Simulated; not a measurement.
**Residual resistivity of an alloy: W(100) with 4 layers of random W-Al, 2x2**

Aim: the residual resistivity of a random alloy, from W(100) with 4 layers of random W-Al, 2x2 and longer regions.

Method: plane-wave DFT, PBE, PAW files; ballistic transport by layer matching (Landauer), zero bias; PAW set soft_1.

### 1. The structure

The cell holds 56 atoms: 44 W and 12 Al. Its edges and angles: a = 6.330 Å, b = 6.330 Å, c = 22.154 Å, α = 90.0°, β = 90.0°, γ = 90.0°. It derives from W. Regions: lead, 40 atoms (40 W); scattering region, 16 atoms (12 Al and 4 W). The structure is stacked along c, and the current runs across the ab planes.

### 2. With 4 alloy layers

In 4 layers a share of 0.75 of the sites is given to Al at random. The layers about the cell's end stay perfect and serve as the lead. Energies from -0.05 to 0.05 eV in steps of 0.05 eV are too few for the program's thermal sum, so it prints no conductance; for a metal the transmission near the Fermi level serves, at a fraction of the cost.

File input.yaml:

```yaml
crystal:
  lattice:
    - [6.3296, 0.0, 0.0]
    - [0.0, 6.3296, 0.0]
    - [0.0, 0.0, 22.1536]
  atoms:
    - { symbol: W, position: [0.0, 0.0, 0.0357142857] }
    - { symbol: W, position: [0.0, 0.5, 0.0357142857] }
    - { symbol: W, position: [0.5, 0.0, 0.0357142857] }
    - { symbol: W, position: [0.5, 0.5, 0.0357142857] }
    - { symbol: W, position: [0.25, 0.25, 0.1071428571] }
    - { symbol: W, position: [0.25, 0.75, 0.1071428571] }
    - { symbol: W, position: [0.75, 0.25, 0.1071428571] }
    - { symbol: W, position: [0.75, 0.75, 0.1071428571] }
    - { symbol: W, position: [0.0, 0.0, 0.1785714286] }
    - { symbol: W, position: [0.0, 0.5, 0.1785714286] }
    - { symbol: W, position: [0.5, 0.0, 0.1785714286] }
    - { symbol: W, position: [0.5, 0.5, 0.1785714286] }
    - { symbol: W, position: [0.25, 0.25, 0.25] }
    - { symbol: W, position: [0.25, 0.75, 0.25] }
    - { symbol: W, position: [0.75, 0.25, 0.25] }
    - { symbol: W, position: [0.75, 0.75, 0.25] }
    - { symbol: W, position: [0.0, 0.0, 0.3214285714] }
    - { symbol: W, position: [0.0, 0.5, 0.3214285714] }
    - { symbol: W, position: [0.5, 0.0, 0.3214285714] }
    - { symbol: W, position: [0.5, 0.5, 0.3214285714] }
    - { symbol: Al, position: [0.25, 0.25, 0.3928571429] }
    - { symbol: W, position: [0.25, 0.75, 0.3928571429] }
    - { symbol: Al, position: [0.75, 0.25, 0.3928571429] }
    - { symbol: Al, position: [0.75, 0.75, 0.3928571429] }
    - { symbol: Al, position: [0.0, 0.0, 0.4642857143] }
    - { symbol: W, position: [0.0, 0.5, 0.4642857143] }
    - { symbol: Al, position: [0.5, 0.0, 0.4642857143] }
    - { symbol: Al, position: [0.5, 0.5, 0.4642857143] }
    - { symbol: Al, position: [0.25, 0.25, 0.5357142857] }
    - { symbol: Al, position: [0.25, 0.75, 0.5357142857] }
    - { symbol: W, position: [0.75, 0.25, 0.5357142857] }
    - { symbol: Al, position: [0.75, 0.75, 0.5357142857] }
    - { symbol: Al, position: [0.0, 0.0, 0.6071428571] }
    - { symbol: Al, position: [0.0, 0.5, 0.6071428571] }
    - { symbol: W, position: [0.5, 0.0, 0.6071428571] }
    - { symbol: Al, position: [0.5, 0.5, 0.6071428571] }
    - { symbol: W, position: [0.25, 0.25, 0.6785714286] }
    - { symbol: W, position: [0.25, 0.75, 0.6785714286] }
    - { symbol: W, position: [0.75, 0.25, 0.6785714286] }
    - { symbol: W, position: [0.75, 0.75, 0.6785714286] }
    - { symbol: W, position: [0.0, 0.0, 0.75] }
    - { symbol: W, position: [0.0, 0.5, 0.75] }
    - { symbol: W, position: [0.5, 0.0, 0.75] }
    - { symbol: W, position: [0.5, 0.5, 0.75] }
    - { symbol: W, position: [0.25, 0.25, 0.8214285714] }
    - { symbol: W, position: [0.25, 0.75, 0.8214285714] }
    - { symbol: W, position: [0.75, 0.25, 0.8214285714] }
    - { symbol: W, position: [0.75, 0.75, 0.8214285714] }
    - { symbol: W, position: [0.0, 0.0, 0.8928571429] }
    - { symbol: W, position: [0.0, 0.5, 0.8928571429] }
    - { symbol: W, position: [0.5, 0.0, 0.8928571429] }
    - { symbol: W, position: [0.5, 0.5, 0.8928571429] }
    - { symbol: W, position: [0.25, 0.25, 0.9642857143] }
    - { symbol: W, position: [0.25, 0.75, 0.9642857143] }
    - { symbol: W, position: [0.75, 0.25, 0.9642857143] }
    - { symbol: W, position: [0.75, 0.75, 0.9642857143] }
kpoints:
  mp_grid: { grid: [4, 4, 1] }
hamiltonian:
  xc: pbe
  pseudopotentials: { kind: paw, paw: { folder: soft_1 } }
scf:
  occupations: { method: fermi_dirac, width: 0.1 }
output:
  transmission: { leads: [[0, 4]], kmesh: [8, 8], e_range: [-0.05, 0.05], de: 0.05 }
  write_potential: true
  write_density: true
  volumetric_format: npy
```

Run with:

```
$ dft run input.yaml --threads 4 --pin off --max-ram 15360MiB --backend cpu --events-out ev --progress --plain --runs-dir out
```

Numbers of over 12 decimals in the logs are rounded to 6 here.

The log of the run:

```text
Engine: dft, aarch64-unknown-linux-gnu
Pseudopotentials: kind: paw
Pseudopotential: W, paw, valence charge 14, recommended cutoff 420 eV (normal), soft_1/W.paw
Pseudopotential: Al, paw, valence charge 3, recommended cutoff 420 eV (normal), soft_1/Al.paw
Functional definition: PBE
  parameter kappa = 0.804
  parameter beta = 0.066725
  exchange = pbe_x(kappa = kappa, mu = beta*pi^2/3)
  correlation = pbe_c(beta = beta)
Crystal: 56 atoms, lattice volume = 887.558 Å³
Basis set: ecut = 420 eV, 17351 PW (Γ)
Bands: 392, of which v1, the nominal top of the filled ones, is band 326 counted from 1 (325 counted from 0)
Symmetry: 4 space group operations
Space group: C2/m (ITA 12), of the structure as read, at distance tolerance 9.6e-5 Å
k-points: 7 of 16
Non-local potential: W, projectors of the file, l = 0: 3, l = 1: 2, l = 2: 2, l = 3: 1
Non-local potential: Al, projectors of the file, l = 0: 2, l = 1: 2, l = 2: 1
PAW form: soft (Blöchl's): semilocal exchange-correlation on the pseudo side does not see the compensation charge
PAW one-centre angular grid: W, 590 points (default); XC on 64 Gauss nodes
PAW one-centre angular grid: Al, 110 points (default); XC on 64 Gauss nodes
Initial density: superposition of atomic densities (chi_scale 0.1, normalization cell, long waves of neutral atoms (reshape's long-wave potential 6.86 eV rms, cloud 2.83 Å wide))
Initial wavefunctions: pseudopotential atomic-orbital guess
Functional: x = pbe(κ = 0.804, μ = 0.219515), c = pbe(β = 0.066725)
SCF iter   1: F=—  HF=-463440.587213 eV  |F-HF|=—  |Δ(HF+E_count)|=         —  Δρ=5.90e-2  dr2=7.67e1  ethr=3.10e-3  ⟨swp⟩=6.1  Hψ=11571  notcnv=0
preconditioner: auto → Kerker (q_TF=auto, 2.592 Å⁻¹)  [metal: Δε(μ)=0.018 eV  Ē_g=5.345 eV  σ=0.100 eV  W_gap=0.05  n_scr=262 (ndim 8)  ℏωp=21.6 eV  f_vac=0.000  D(μ)=22.91/eV (n_scr^D=138)]
SCF iter   2: F=—  HF=-463433.565568 eV  |F-HF|=—  |Δ(HF+E_count)|=    7.02e0  Δρ=3.53e-2  dr2=2.82e1  ethr=3.10e-3  ⟨swp⟩=3.0  Hψ=4452  notcnv=0  defer=9
SCF iter   3: F=—  HF=-463430.045118 eV  |F-HF|=—  |Δ(HF+E_count)|=    3.52e0  Δρ=3.33e-3  dr2=1.54e-1  ethr=3.10e-3  ⟨swp⟩=3.4  Hψ=4979  notcnv=0  defer=7
SCF iter   4: F=—  HF=-463430.029811 eV  |F-HF|=—  |Δ(HF+E_count)|=   1.53e-2  Δρ=6.38e-4  dr2=2.17e-2  ethr=2.36e-5  ⟨swp⟩=2.7  Hψ=4709  notcnv=0
SCF iter   5: F=—  HF=-463430.028062 eV  |F-HF|=—  |Δ(HF+E_count)|=   1.75e-3  Δρ=1.97e-4  dr2=1.07e-3  ethr=3.32e-6  ⟨swp⟩=1.4  Hψ=2755  notcnv=0
SCF iter   6: F=—  HF=-463430.027925 eV  |F-HF|=—  |Δ(HF+E_count)|=   1.37e-4  Δρ=4.31e-5  dr2=1.49e-4  ethr=1.64e-7  ⟨swp⟩=2.1  Hψ=3556  notcnv=0
SCF iter   7: F=—  HF=-463430.027919 eV  |F-HF|=—  |Δ(HF+E_count)|=   5.96e-6  Δρ=1.12e-5  dr2=8.37e-6  ethr=2.29e-8  ⟨swp⟩=1.1  Hψ=2745  notcnv=0
SCF iter   8: F=—  HF=-463430.027513 eV  |F-HF|=—  |Δ(HF+E_count)|=   4.06e-4  Δρ=2.31e-6  dr2=5.57e-7  ethr=1.28e-9  ⟨swp⟩=1.9  Hψ=3217  notcnv=0
SCF iter   9: F=-463430.027513 eV  HF=-463430.027513 eV  |F-HF|=1.12e-8  |Δ(HF+E_count)|=   1.46e-8  Δρ=4.07e-7  dr2=1.21e-8  ethr=1.53e-11  ⟨swp⟩=6.7  Hψ=6462  notcnv=0
SCF 1 converged in 9 iterations: F = -463430.027513 eV  dr2 = 1.21e-8
  greatest PAW one-centre occupation: 0.999 electrons in one spin orbital (limit 2), on the W atom at site 46 (counted from 0), in its partial waves of l = 0
transmission: 60 of 588 steps passed
transmission: 126 of 588 steps passed
[...]
transmission: 588 of 588 steps passed
SCF converged after 9 iterations
Free energy (F): -463430.027513 eV
Harris-Foulkes:  -463430.027513 eV  (|F-HF|=1.12e-8)
Internal energy: -463429.189650 eV  (E = F + TS)
E sigma→0 (E₀):  -463429.608581 eV
Entropy (-TS):   -0.837863 eV (-14.962 meV/atom)
Fermi energy:    19.328132 eV
--- Per-component energies (eV) ---
  E_band       = -5020.015766
  E_kinetic    = 18831.981210
  E_local      = -102215.171638  (includes V_loc(G=0)·N_el)
  E_nonlocal   = -998.406357
  E_hartree    = 48541.942715
  E_xc         = -12233.107625
  E_vxc        = -10532.001187  (∫ρ·V_xc dr)
  E_paw        = -383058.647767  (= ΣΔE_a)
  E_vpaw       = -7190.323061  (= ΣTr[D̂ρ^β])
  E_aug_tail   = 0.006451  (compensation charges beyond the density's cutoff)
  E_ewald      = -32297.786639
  E_smearing   = -0.837863  (= −TS)
  E_closure    = -0.000000  (closes the sum)
  Σ components = -463430.027513   (vs F -463430.027513, Δ=0.00e0)
--- Band table (eV; the first three rows and the last of 7) ---
  k-point 0: bands = [... 322 lower, 19.1950, 19.2047, 19.2425, 19.3114, 19.3802, 19.3918, 19.4295, 19.5437, ... 62 higher]
  k-point 1: bands = [... 322 lower, 19.0227, 19.0797, 19.2098, 19.3402, 19.3657, 19.4287, 19.4525, 19.4932, ... 62 higher]
  k-point 2: bands = [... 322 lower, 19.2792, 19.3046, 19.3376, 19.3877, 19.4853, 19.5284, 19.6070, 19.6235, ... 62 higher]
  k-point 6: bands = [... 322 lower, 18.7814, 18.9176, 18.9746, 19.1427, 19.2465, 19.4155, 19.4914, 19.7645, ... 62 higher]
--- Transmission ---
  basis      : 349 plane waves across, 28 finite elements along
  points     : 21, standing for a mesh of 8 x 8
  energies   : 3 from -0.050000 to 0.050000 eV about the Fermi level, 0.050000 eV apart; the leads are filled to 0.000000 eV, and channels, transmission and decay are at 0.000000 eV
  crystal 0  : W4, at the sites [0, 4], period 1.5824 Å, over 15.82 Å; its Hamiltonian steps by up to 27.5 meV: too much for a lead, lay more layers or, if its atoms are ordered, name the step of that order
    offset         : up to 0.0000 Å between an atom of the period and one for which it stands
    channels       : 5.031250e0 a spin
    conductance    : none, the energies end too early or step too widely for 300 K: set another output.transmission.e_range or a lower de, or, where they end at an eighth of basis.ecutwfc, a higher one
    slowest decay  : 0.0389 /Å at (0.5000, 0.5000)
  junction   : crystal 0 to crystal 0, 0.70 to 21.27 Å
    transmission   : 1.099299e0 a spin
    conductance    : none, the energies end too early or step too widely for 300 K: set another output.transmission.e_range or a lower de, or, where they end at an eighth of basis.ecutwfc, a higher one
```

Run time: 7.5 min. Hardware: 4 threads of Arm Neoverse V2, shared host; peak memory 6.7 GiB.

Reading the cycles: dr2 is the Hartree energy of the density residual (eV), the measure of convergence; HF is the Harris–Foulkes estimate of the energy, which meets the free energy F at convergence.

Numbers from this step:

```
free energy                                    : -463430.0275 eV
energy at zero smearing                        : -463429.6086 eV
Fermi energy                                   : 19.33 eV
cell area                                      : 40.06 Å²
transmission per spin nearest the Fermi level  : 1.099
open channels per spin nearest the Fermi level : 5.031
step of the lead's potential                   : 27.5 meV
```

Per spin. Transmission, zone mean against energy, zero at the Fermi level:

| energy (eV) | transmission, zone mean |
| --- | --- |
| -0.0500 | 1.01 |
| 0.0000 | 1.10 |
| 0.0500 | 1.04 |

Per spin. Open channels, zone mean, lead against energy, zero at the Fermi level:

| energy (eV) | open channels, zone mean, lead |
| --- | --- |
| -0.0500 | 4.66 |
| 0.0000 | 5.03 |
| 0.0500 | 5.66 |

Transmission over k1 and k2. At 0.0000 eV from the Fermi level.

Ten even steps from '_' (0.00) to '@' (2.67):
```
--__==--++--==::
::==__::==----==
==--::++@@##----
==++==@@@@@@==++
==----##@@++::--
::==----==::__==
--::==--++--==__
__--::======::--
```
Columns: k1 (b1) from -0.5 to 0.375; rows upwards: k2 (b2) from -0.5 to 0.375.

Open channels over k1 and k2. At 0.0000 eV from the Fermi level.

Ten even steps from '0' (0.0) to '9' (14.0):
```
10223220
12135312
22399932
23599953
22399932
12135312
10223220
01122211
```
Columns: k1 (b1) from -0.5 to 0.375; rows upwards: k2 (b2) from -0.5 to 0.375.

Over the solved energies the transmission per spin lies between 1.01 and 1.10, out of 5.11 channels of the lead on average (up to 5.66). The log calls the step of a lead's potential too much.

### 3. With 8 alloy layers

In 8 layers a share of 0.75 of the sites is given to Al at random. A fresh draw is used; the growth of the resistance with length is what counts.

System of this step: W(100) with 8 layers of random W-Al, 2x2. The cell holds 72 atoms: 48 W and 24 Al. Cell: a = 6.330 Å, b = 6.330 Å, c = 28.483 Å, α = 90.0°, β = 90.0°, γ = 90.0°. It derives from W. Regions: lead, 40 atoms (40 W); scattering region, 32 atoms (8 W and 24 Al). The structure is stacked along c, and the current runs across the ab planes.

File input.yaml:

```yaml
crystal:
  lattice:
    - [6.3296, 0.0, 0.0]
    - [0.0, 6.3296, 0.0]
    - [0.0, 0.0, 28.4832]
  atoms:
    - { symbol: W, position: [0.0, 0.0, 0.0277777778] }
    - { symbol: W, position: [0.0, 0.5, 0.0277777778] }
    - { symbol: W, position: [0.5, 0.0, 0.0277777778] }
    - { symbol: W, position: [0.5, 0.5, 0.0277777778] }
    - { symbol: W, position: [0.25, 0.25, 0.0833333333] }
    - { symbol: W, position: [0.25, 0.75, 0.0833333333] }
    - { symbol: W, position: [0.75, 0.25, 0.0833333333] }
    - { symbol: W, position: [0.75, 0.75, 0.0833333333] }
    - { symbol: W, position: [0.0, 0.0, 0.1388888889] }
    - { symbol: W, position: [0.0, 0.5, 0.1388888889] }
    - { symbol: W, position: [0.5, 0.0, 0.1388888889] }
    - { symbol: W, position: [0.5, 0.5, 0.1388888889] }
    - { symbol: W, position: [0.25, 0.25, 0.1944444444] }
    - { symbol: W, position: [0.25, 0.75, 0.1944444444] }
    - { symbol: W, position: [0.75, 0.25, 0.1944444444] }
    - { symbol: W, position: [0.75, 0.75, 0.1944444444] }
    - { symbol: W, position: [0.0, 0.0, 0.25] }
    - { symbol: W, position: [0.0, 0.5, 0.25] }
    - { symbol: W, position: [0.5, 0.0, 0.25] }
    - { symbol: W, position: [0.5, 0.5, 0.25] }
    - { symbol: W, position: [0.25, 0.25, 0.3055555556] }
    - { symbol: Al, position: [0.25, 0.75, 0.3055555556] }
    - { symbol: Al, position: [0.75, 0.25, 0.3055555556] }
    - { symbol: Al, position: [0.75, 0.75, 0.3055555556] }
    - { symbol: Al, position: [0.0, 0.0, 0.3611111111] }
    - { symbol: Al, position: [0.0, 0.5, 0.3611111111] }
    - { symbol: Al, position: [0.5, 0.0, 0.3611111111] }
    - { symbol: W, position: [0.5, 0.5, 0.3611111111] }
    - { symbol: Al, position: [0.25, 0.25, 0.4166666667] }
    - { symbol: Al, position: [0.25, 0.75, 0.4166666667] }
    - { symbol: Al, position: [0.75, 0.25, 0.4166666667] }
    - { symbol: W, position: [0.75, 0.75, 0.4166666667] }
    - { symbol: Al, position: [0.0, 0.0, 0.4722222222] }
    - { symbol: Al, position: [0.0, 0.5, 0.4722222222] }
    - { symbol: W, position: [0.5, 0.0, 0.4722222222] }
    - { symbol: Al, position: [0.5, 0.5, 0.4722222222] }
    - { symbol: Al, position: [0.25, 0.25, 0.5277777778] }
    - { symbol: Al, position: [0.25, 0.75, 0.5277777778] }
    - { symbol: Al, position: [0.75, 0.25, 0.5277777778] }
    - { symbol: Al, position: [0.75, 0.75, 0.5277777778] }
    - { symbol: W, position: [0.0, 0.0, 0.5833333333] }
    - { symbol: Al, position: [0.0, 0.5, 0.5833333333] }
    - { symbol: W, position: [0.5, 0.0, 0.5833333333] }
    - { symbol: Al, position: [0.5, 0.5, 0.5833333333] }
    - { symbol: Al, position: [0.25, 0.25, 0.6388888889] }
    - { symbol: Al, position: [0.25, 0.75, 0.6388888889] }
    - { symbol: Al, position: [0.75, 0.25, 0.6388888889] }
    - { symbol: Al, position: [0.75, 0.75, 0.6388888889] }
    - { symbol: Al, position: [0.0, 0.0, 0.6944444444] }
    - { symbol: Al, position: [0.0, 0.5, 0.6944444444] }
    - { symbol: W, position: [0.5, 0.0, 0.6944444444] }
    - { symbol: W, position: [0.5, 0.5, 0.6944444444] }
    - { symbol: W, position: [0.25, 0.25, 0.75] }
    - { symbol: W, position: [0.25, 0.75, 0.75] }
    - { symbol: W, position: [0.75, 0.25, 0.75] }
    - { symbol: W, position: [0.75, 0.75, 0.75] }
    - { symbol: W, position: [0.0, 0.0, 0.8055555556] }
    - { symbol: W, position: [0.0, 0.5, 0.8055555556] }
    - { symbol: W, position: [0.5, 0.0, 0.8055555556] }
    - { symbol: W, position: [0.5, 0.5, 0.8055555556] }
    - { symbol: W, position: [0.25, 0.25, 0.8611111111] }
    - { symbol: W, position: [0.25, 0.75, 0.8611111111] }
    - { symbol: W, position: [0.75, 0.25, 0.8611111111] }
    - { symbol: W, position: [0.75, 0.75, 0.8611111111] }
    - { symbol: W, position: [0.0, 0.0, 0.9166666667] }
    - { symbol: W, position: [0.0, 0.5, 0.9166666667] }
    - { symbol: W, position: [0.5, 0.0, 0.9166666667] }
    - { symbol: W, position: [0.5, 0.5, 0.9166666667] }
    - { symbol: W, position: [0.25, 0.25, 0.9722222222] }
    - { symbol: W, position: [0.25, 0.75, 0.9722222222] }
    - { symbol: W, position: [0.75, 0.25, 0.9722222222] }
    - { symbol: W, position: [0.75, 0.75, 0.9722222222] }
kpoints:
  mp_grid: { grid: [4, 4, 1] }
hamiltonian:
  xc: pbe
  pseudopotentials: { kind: paw, paw: { folder: soft_1 } }
scf:
  occupations: { method: fermi_dirac, width: 0.1 }
output:
  transmission: { leads: [[0, 4]], kmesh: [8, 8], e_range: [-0.05, 0.05], de: 0.05 }
  write_potential: true
  write_density: true
  volumetric_format: npy
```

The log of the run:

```text
[...]
Crystal: 72 atoms, lattice volume = 1141.146 Å³
Basis set: ecut = 420 eV, 22299 PW (Γ)
Bands: 447, of which v1, the nominal top of the filled ones, is band 372 counted from 1 (371 counted from 0)
Symmetry: 1 space group operations
[...]
k-points: 10 of 16 (time reversal used)
[...]
SCF iter   1: F=—  HF=-511433.937474 eV  |F-HF|=—  |Δ(HF+E_count)|=         —  Δρ=5.58e-2  dr2=8.80e1  ethr=3.10e-3  ⟨swp⟩=6.3  Hψ=19081  notcnv=0
[...]
SCF iter   9: F=-511421.894225 eV  HF=-511421.894225 eV  |F-HF|=1.01e-8  |Δ(HF+E_count)|=   2.37e-8  Δρ=5.34e-7  dr2=1.13e-8  ethr=1.34e-11  ⟨swp⟩=7.3  Hψ=11700  notcnv=0
SCF 1 converged in 9 iterations: F = -511421.894225 eV  dr2 = 1.13e-8
[...]
transmission: 123 of 1224 steps passed
transmission: 249 of 1224 steps passed
[...]
transmission: 1224 of 1224 steps passed
SCF converged after 9 iterations
Free energy (F): -511421.894225 eV
[...]
Internal energy: -511420.723374 eV  (E = F + TS)
E sigma→0 (E₀):  -511421.308800 eV
Entropy (-TS):   -1.170851 eV (-16.262 meV/atom)
Fermi energy:    17.643608 eV
[...]
--- Band table (eV; the first three rows and the last of 10) ---
  k-point 0: bands = [... 368 lower, 17.5496, 17.5625, 17.5746, 17.6750, 17.7066, 17.8235, 17.8372, 17.8980, ... 71 higher]
  k-point 1: bands = [... 368 lower, 17.5344, 17.5496, 17.5989, 17.6374, 17.7074, 17.7504, 17.7876, 17.8293, ... 71 higher]
  k-point 2: bands = [... 368 lower, 17.5483, 17.6240, 17.6652, 17.7787, 17.8080, 17.8470, 17.8875, 17.8970, ... 71 higher]
  k-point 9: bands = [... 368 lower, 17.1756, 17.2768, 17.3295, 17.4665, 17.5527, 17.6184, 17.7645, 17.7997, ... 71 higher]
--- Transmission ---
  basis      : 349 plane waves across, 36 finite elements along
  points     : 34, standing for a mesh of 8 x 8
[...]
channels       : 5.031250e0 a spin
[...]
slowest decay  : 0.0394 /Å at (0.5000, 0.5000)
  junction   : crystal 0 to crystal 0, 0.70 to 27.60 Å
    transmission   : 8.673256e-1 a spin
[...]
```

Elapsed: 18 min, on 4 threads; peak memory 9.5 GiB; 59 min of CPU time.

Numbers from this step:

```yaml
free_energy: -511421.8942 eV
energy_at_zero_smearing: -511421.3088 eV
fermi_energy: 17.64 eV
transmission_per_spin_nearest_the_fermi_level: 0.8673
step_of_the_lead_s_potential: 15.8 meV
```

Per spin. Transmission, zone mean against energy, zero at the Fermi level:

| energy (eV) | transmission, zone mean |
| --- | --- |
| -0.0500 | 0.842 |
| 0.0000 | 0.867 |
| 0.0500 | 0.832 |

Over the solved energies the transmission per spin lies between 0.832 and 0.867, out of 5.11 channels of the lead on average (up to 5.66).

[end of part 1 of 2]

[Logs are printed without paths, hosts, clocks, repeated set-up lines and the standing remarks that a program may print on its own settings, such as how far it seeks lower states.]

[Hosts, paths, dates, database ids (printed as entryN), source tags and the programs' standing remarks are cut or masked in the printed files.]
